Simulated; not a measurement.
**Collinear magnetic orders of 1 ML Fe on Au(001), 1 substrate layers**

Aim: find out whether 1 ML Fe on Au(001), 1 substrate layers carries moments, and which collinear order costs least.

Program: an electronic-structure code. Level of theory: PBE; plane-wave spin-polarised DFT, collinear, PAW, self-consistent single point; PAW set soft_1. Results are calculated unless marked as measured.

This is a report of a sequence of runs, with most program output left out.

In doubt: warnings of the run leave room for a lower electronic state (steps 3, 4), so energies may not be the lowest and differences between runs may mislead.

**1. Starting point**

The cell holds 2 atoms: 1 Au and 1 Fe. Its edges and angles: a = 2.878 Å, b = 2.878 Å, c = 15.773 Å, α = 90.0°, β = 90.0°, γ = 90.0°. pseudomorphic film on the measured substrate lattice, hard-sphere layer spacings, unrelaxed, 14 A of vacuum. Vacuum lies along c.

**2. Order 1, typed as ferro +**

The first start has every moment pointing the same way.

The input, input.yaml:

```yaml
crystal:
  lattice:
    - [2.877925, 0.0, 0.0]
    - [0.0, 2.877925, 0.0]
    - [0.0, 0.0, 15.772899]
  atoms:
    - { symbol: Au, position: [0.0, 0.0, 0.443799] }
    - { symbol: Fe, position: [0.5, 0.5, 0.556201], spin: 2.8 }
magnetization:
  spin_polarized: true
kpoints:
  mp_grid: { grid: [16, 16, 1] }
hamiltonian:
  xc: pbe
  pseudopotentials: { kind: paw, paw: { folder: soft_1 } }
scf:
  occupations: { method: fermi_dirac, width: 0.15 }
checkpoint:
  write: ground.run
  compress: false
  write_wavefunctions: false
  write_every: 100000
output:
  write_density: true
  write_potential: true
  elf: true
  volumetric_format: npy
```

Command:

```sh
dft run input.yaml --threads 4 --pin off --max-ram 8192MiB --backend cpu --events-out ev --progress --plain --runs-dir out
```

Run time: 13 s. Hardware: 4 threads of Arm Neoverse V1, shared host; peak memory 0.6 GiB.

Site moment by atom:

```csv
atom,site moment (μB)
Au1,0.07
Fe2,3.11
```

The run ends ferromagnetic, with moments up to 3.11 μB.

Spin density in the ca plane at fractional y = 0.000, with atoms of Au within 0.2 Å of it.

Ten even steps from '0' (-1.19 × 1e-2 e/Å³) to '9' (3.86 × 1e-2 e/Å³), each cell a mean:
```
22222222222222223578961000001122222222222222
22222222222222223464520010011222222222222222
22222222222222222332100110112222222222222222
22222222222222222221100110112222222222222222
22222222222222222322100110112222222222222222
22222222222222223343310110111222222222222222
22222222222222223576851000011222222222222222
22222222222222223479852000001122222222222222
```
Columns run along c (15.8 Å), rows up along a (2.9 Å). Atoms in or near the plane, at fractional coordinates: Au at (0.44, 0.00).

Valence density in the ca plane at fractional y = 0.000, with atoms of Au within 0.2 Å of it. It is the smooth field of the valence electrons, not physical close to the nuclei.

Values in units of 1e0 e/Å³, 5 rows by 16 columns, each cell a mean:
```
0.0 0.0 0.0 0.0 0.0 0.1 3.3 6.8 0.4 0.1 0.0 0.0 0.0 0.0 0.0 0.0
0.0 0.0 0.0 0.0 0.0 0.0 0.5 1.0 0.2 0.1 0.0 0.0 0.0 0.0 0.0 0.0
0.0 0.0 0.0 0.0 0.0 0.0 0.2 0.3 0.2 0.1 0.0 0.0 0.0 0.0 0.0 0.0
0.0 0.0 0.0 0.0 0.0 0.0 1.1 2.2 0.3 0.1 0.0 0.0 0.0 0.0 0.0 0.0
0.0 0.0 0.0 0.0 0.0 0.1 4.4 9.0 0.5 0.1 0.0 0.0 0.0 0.0 0.0 0.0
```
Columns run along c (15.8 Å), rows up along a (2.9 Å). Atoms in or near the plane, at fractional coordinates: Au at (0.44, 0.00).

ELF in the ca plane at fractional y = 0.000, with atoms of Au within 0.2 Å of it. It is the smooth field of the valence electrons, not physical close to the nuclei.

Ten even steps from '0' (0.00) to '9' (0.78), each cell a mean:
```
00000000000000124568764333443210000000000000
00000000000000123456654333443210000000000000
00000000000000112334433334444210000000000000
00000000000000012233333334444210000000000000
00000000000000012333333334444210000000000000
00000000000000123345543333443210000000000000
00000000000000123567654333443210000000000000
00000000000000134579864333443210000000000000
```
Columns run along c (15.8 Å), rows up along a (2.9 Å). Atoms in or near the plane, at fractional coordinates: Au at (0.44, 0.00).

**3. Order 2, typed as antiferro q=(1/2,1/2,0) +−**

Wavevectors q are in fractions of the reciprocal vectors of the first cell as typed.

Opposed moments come next; the k mesh has the same density, so that energies compare.

This order needs a doubled cell of 4 atoms.

input.yaml, the sections that differ from step 2:

```yaml
crystal:
  lattice:
    - [5.75585, 0.0, 0.0]
    - [2.877925, 2.877925, 0.0]
    - [0.0, 0.0, 15.772899]
  atoms:
    - { symbol: Au, position: [0.0, 0.0, 0.443799] }
    - { symbol: Au, position: [0.5, 0.0, 0.443799] }
    - { symbol: Fe, position: [0.0, 0.5, 0.556201], spin: 2.8 }
    - { symbol: Fe, position: [0.5, 0.5, 0.556201], spin: -2.8 }
kpoints:
  mp_grid: { grid: [8, 16, 1] }
# magnetization, hamiltonian, scf, checkpoint: as in step 2
# output: removed
```

Elapsed: 13 s, on 4 threads; peak memory 0.8 GiB.

Site moment by atom:

```csv
atom,site moment (μB)
Au1,0.00
Au2,0.00
Fe3,3.13
Fe4,-3.13
```

The run ends antiferromagnetic, with moments up to 3.13 μB, 74.4 meV an atom above the first run in free energy.

**4. Start 3: antiferro q=(0,1/2,0) +−**

The density is converged from the given moments; the state reached depends on that start.

The cell is doubled to 4 atoms to hold this order.

This run holds the same structure in another cell (a 5.756 → 2.878 Å, b 4.070 → 5.756 Å, γ 45.0 → 90.0°).

input.yaml, the sections that differ from step 3:

```yaml
crystal:
  lattice:
    - [2.877925, 0.0, 0.0]
    - [0.0, 5.75585, 0.0]
    - [0.0, 0.0, 15.772899]
  atoms:
    - { symbol: Au, position: [0.0, 0.0, 0.443799] }
    - { symbol: Au, position: [0.0, 0.5, 0.443799] }
    - { symbol: Fe, position: [0.5, 0.25, 0.556201], spin: 2.8 }
    - { symbol: Fe, position: [0.5, 0.75, 0.556201], spin: -2.8 }
kpoints:
  mp_grid: { grid: [16, 8, 1] }
# magnetization, hamiltonian, scf, checkpoint: as in step 3
```

Elapsed: 22 s, on 4 threads; peak memory 0.98 GiB.

Site moment by atom:

```csv
atom,site moment (μB)
Au1,0.00
Au2,0.00
Fe3,3.12
Fe4,-3.12
```

The run ends antiferromagnetic, with moments up to 3.12 μB, 57.5 meV an atom above the first run in free energy.

**5. Ranking**

Lowest of the starts tried; no proof of the ground state. Ranking, by row:

```csv
typed order,final state,order kept,energy over the lowest (meV an atom),energy (meV a magnetic atom),largest moment (μB),net moment (μB a cell),atoms
ferro +,ferromagnetic,yes,0,0,3.11,3.225,2
"antiferro q=(0,1/2,0) +-",antiferromagnetic,yes,57.5,115,3.117,0,4
"antiferro q=(1/2,1/2,0) +-",antiferromagnetic,yes,74.37,148.7,3.127,0,4
```

**6. Check by the couplings**

Couplings from a run on the lowest state (constrained moments), the nearest shells, then any above a tenth of the largest J:

```csv
pair,distance (Å),mean J (meV),range within the shell (meV)
Fe–Fe,2.88,15.9,0
Fe–Fe,4.07,4.22,0
```

With E = −Σ J e·e over ordered pairs, summed pair by pair out to 5.76 Å, the orders cost (meV a magnetic atom):

```csv
typed order,self-consistent,from the couplings
ferro +,0.0,0.0
"antiferro q=(0,1/2,0) +-",115.0,97.6
"antiferro q=(1/2,1/2,0) +-",148.7,127.6
```

**7. Summary of results**

| Item | Value |
| --- | --- |
| lowest state found | ferromagnetic (typed ferro +) |
| largest site moment in that state | 3.11 μB |
| net moment a cell in that state | 3.23 μB |
| next state | antiferromagnetic, 115 meV a magnetic atom higher |

Of the runs that finished, the ferromagnetic state from the start «ferro +» lies lowest, with moments up to 3.11 μB, 115 meV a magnetic atom below the next, an antiferromagnetic state. The moments on Fe change by no more than 1 % between the orders, so they keep their size. The couplings rank the orders as the self-consistent runs do; the largest miss is 21.1 meV, on an order at 149 meV. These are free energies at a smearing of 0.15 eV; extrapolated to zero width the step to the next state is 142 meV a magnetic atom.

Caveats: Only free energies at a smearing of 0.15 eV are compared; with states at the Fermi level the differences shift at zero width. Only 3 distinct collinear end states were compared; further patterns, canted and longer-period orders are not in the ranking.

[Logs and program files are shortened in this print: banners, set-up blocks, solver, clock and traceback lines can be left out without a mark of their own.]

[Logs are printed without paths, hosts, clocks, repeated set-up lines and the standing remarks that a program may print on its own settings, such as how far it seeks lower states.]

[Hosts, paths, dates, database ids (printed as entryN), source tags and the programs' standing remarks are cut or masked in the printed files.]

[Where a cell is said to come from a database of computed structures, the database is the Materials Project.]
